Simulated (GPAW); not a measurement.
**Magnetic state of Fe4 on W4 110 from several starts**

A self-consistent run ends on one state, which hangs on the start. Several orders of Fe4 on W4 110 are started in GPAW and their energies compared.

Program: GPAW 26.7.0. Level of theory: PBE; plane waves with GPAW's PAW setups, scalar-relativistic. Results are calculated unless marked as measured.

Most raw output is cut from this account.

## (1) Set-up

The cell holds 8 atoms: 4 W and 4 Fe. Its edges and angles: a = 2.741 Å, b = 2.741 Å, c = 25.663 Å, α = 90.0°, β = 90.0°, γ = 109.5°. ideal sites on the substrate's mesh, layer spacings from atomic volumes, unrelaxed, 12 A of vacuum. Vacuum lies along c.

## (2) Run 1 (ferro ++++)

The parallel start comes first: it fits the smallest cell, keeps the most symmetry and shows whether parallel moments form.

The input, order1.py:

```python
import json
import numpy as np
from ase import Atoms
from ase.parallel import paropen, parprint
from gpaw import GPAW

atoms = Atoms(['W', 'W', 'W', 'W', 'Fe', 'Fe', 'Fe', 'Fe'],
    cell=[[1.5825, -2.237993, 0.0],
         [1.5825, 2.237993, 0.0],
         [0.0, 0.0, 25.6625]],
    scaled_positions=[[0.0, 0.0, 0.233804],
         [0.5, 0.5, 0.321],
         [0.0, 0.0, 0.408196],
         [0.5, 0.5, 0.495393],
         [0.0, 0.0, 0.571449],
         [0.5, 0.5, 0.636364],
         [0.0, 0.0, 0.70128],
         [0.5, 0.5, 0.766196]],
    pbc=True,
    magmoms=[0.0, 0.0, 0.0, 0.0, 2.6, 2.6, 2.6, 2.6])
atoms.calc = GPAW(mode={'name': 'pw', 'ecut': 450},
    xc='PBE',
    kpts={'size': (18, 18, 1), 'gamma': True},
    occupations={'name': 'fermi-dirac', 'width': 0.05},
    convergence={'density': 1e-05, 'energy': 1e-05},
    maxiter=250,
    mixer={'name': 'pulay', 'beta': 0.03, 'nmaxold': 8, 'weight': 100},
    symmetry={'tolerance': 1e-4},
    txt='order1.txt')
e = atoms.get_potential_energy(force_consistent=True)
res = {'free_energy': e, 'energy_sigma0': atoms.get_potential_energy(), 'fermi_energy': atoms.calc.get_fermi_level()}
res['moments'] = atoms.get_magnetic_moments().tolist()
res['total'] = atoms.get_magnetic_moment()
parprint('site moments (muB):', np.round(res['moments'], 3))
parprint(f"total moment: {res['total']:.3f} muB")
parprint(f'free energy: {e:.6f} eV')
atoms.calc.write('order1.gpw')
with paropen('results.json', 'w') as f:
    json.dump(res, f)
```

On the command line:

```
> OMP_NUM_THREADS=1 mpirun -n 4 gpaw python order1.py > order1.log
```

The job ended after 15 min (4 MPI ranks of Arm Neoverse V1, shared host; peak memory 1.7 GiB).

Spin moment in the augmentation sphere by atom:

```
atom  spin moment in the augmentation sphere (μB)
  W1                                         0.00
  W2                                         0.00
  W3                                         0.00
  W4                                        -0.09
 Fe5                                         2.10
 Fe6                                         2.37
 Fe7                                         2.34
 Fe8                                         2.75
```

Read from the output:

| Item | Value |
| --- | --- |
| magnetization | 9.490 μB |
| final state | ferromagnetic |

After 53 cycles the largest moment stands at 2.75 μB.

## (3) Run 2 (ferri +++-)

Another pattern of signs weighs the neighbour shells otherwise.

order2.py is the script of step 2 with these lines changed:

```diff
@@ -19,3 +19,3 @@
     pbc=True,
-    magmoms=[0.0, 0.0, 0.0, 0.0, 2.6, 2.6, 2.6, 2.6])
+    magmoms=[0.0, 0.0, 0.0, 0.0, 2.6, 2.6, 2.6, -2.6])
 atoms.calc = GPAW(mode={'name': 'pw', 'ecut': 450},
@@ -28,3 +28,3 @@
     symmetry={'tolerance': 1e-4},
-    txt='order1.txt')
+    txt='order2.txt')
 e = atoms.get_potential_energy(force_consistent=True)
@@ -36,3 +36,3 @@
 parprint(f'free energy: {e:.6f} eV')
-atoms.calc.write('order1.gpw')
+atoms.calc.write('order2.gpw')
 with paropen('results.json', 'w') as f:
```

On the command line:

```
> OMP_NUM_THREADS=1 mpirun -n 4 gpaw python order2.py > order2.log
```

Wall time 16 min (4 MPI ranks); peak memory 1.6 GiB.

Spin moment in the augmentation sphere by atom:

```
atom  spin moment in the augmentation sphere (μB)
  W1                                         0.00
  W2                                         0.00
  W3                                         0.00
  W4                                        -0.09
 Fe5                                         2.13
 Fe6                                         2.46
 Fe7                                         2.08
 Fe8                                        -2.52
```

Numbers from this step:

* magnetization: 3.906 μB
* final state: ferrimagnetic

It lies 105 meV a seeded atom over the first start, and its largest moment is 2.52 μB against 2.75 μB.

## (4) Run 3 (no spin polarisation)

This run holds no moments, which gives a state to set the others against.

nospin.py is the script of step 3 with these lines changed:

```diff
@@ -18,4 +18,3 @@
          [0.5, 0.5, 0.766196]],
-    pbc=True,
-    magmoms=[0.0, 0.0, 0.0, 0.0, 2.6, 2.6, 2.6, -2.6])
+    pbc=True)
 atoms.calc = GPAW(mode={'name': 'pw', 'ecut': 450},
@@ -28,11 +27,7 @@
     symmetry={'tolerance': 1e-4},
-    txt='order2.txt')
+    txt='nospin.txt')
 e = atoms.get_potential_energy(force_consistent=True)
 res = {'free_energy': e, 'energy_sigma0': atoms.get_potential_energy(), 'fermi_energy': atoms.calc.get_fermi_level()}
-res['moments'] = atoms.get_magnetic_moments().tolist()
-res['total'] = atoms.get_magnetic_moment()
-parprint('site moments (muB):', np.round(res['moments'], 3))
-parprint(f"total moment: {res['total']:.3f} muB")
 parprint(f'free energy: {e:.6f} eV')
-atoms.calc.write('order2.gpw')
+atoms.calc.write('nospin.gpw')
 with paropen('results.json', 'w') as f:
```

On the command line:

```
> OMP_NUM_THREADS=1 mpirun -n 4 gpaw python nospin.py > nospin.log
```

It took 6 min on 4 MPI ranks; peak memory 1.2 GiB.

This step gave:

```yaml
final_state: non-magnetic (no spin polarisation)
```

It lies 522 meV a seeded atom over the first start.

## (5) Energies of the orders

These are free energies at a smearing of 0.05 eV, so its entropy term is in the differences. They are divided by the number of seeded atoms, so that cells of unlike size compare.

Orders:

```
               start    final state  typed order kept  energy over the lowest (meV a seeded atom)  largest site moment (μB)  net moment (μB a primitive cell)  mesh matched  CPU time (s)
          ferro ++++  ferromagnetic               yes                                           0                      2.75                              9.49           yes          3673
          ferri +++-  ferrimagnetic               yes                                       104.9                     2.524                             3.906           yes          3736
no spin polarisation   non-magnetic                 -                                         522                         0                                 0           yes          1436
```

## (6) Results

- lowest state found: ferromagnetic (typed ferro ++++)
- largest site moment: 2.75 μB
- next state: ferrimagnetic, 105 meV a seeded atom higher
- energy gained by spin polarisation: 522 meV a seeded atom

The lowest state found is ferromagnetic, reached from the start ferro ++++, with moments up to 2.75 μB. The next state costs 105 meV a seeded atom. Only 3 starts are shown; other collinear patterns, canted and longer-period orders are not.

[Logs and program files are shortened in this print: banners, set-up blocks, solver, clock and traceback lines can be left out without a mark of their own.]

[Logs are printed without paths, hosts, clocks, repeated set-up lines and the standing remarks that a program may print on its own settings, such as how far it seeks lower states.]

[Hosts, paths, dates, database ids (printed as entryN), source tags and the programs' standing remarks are cut or masked in the printed files.]

[Where a cell is said to come from a database of computed structures, the database is the Materials Project.]
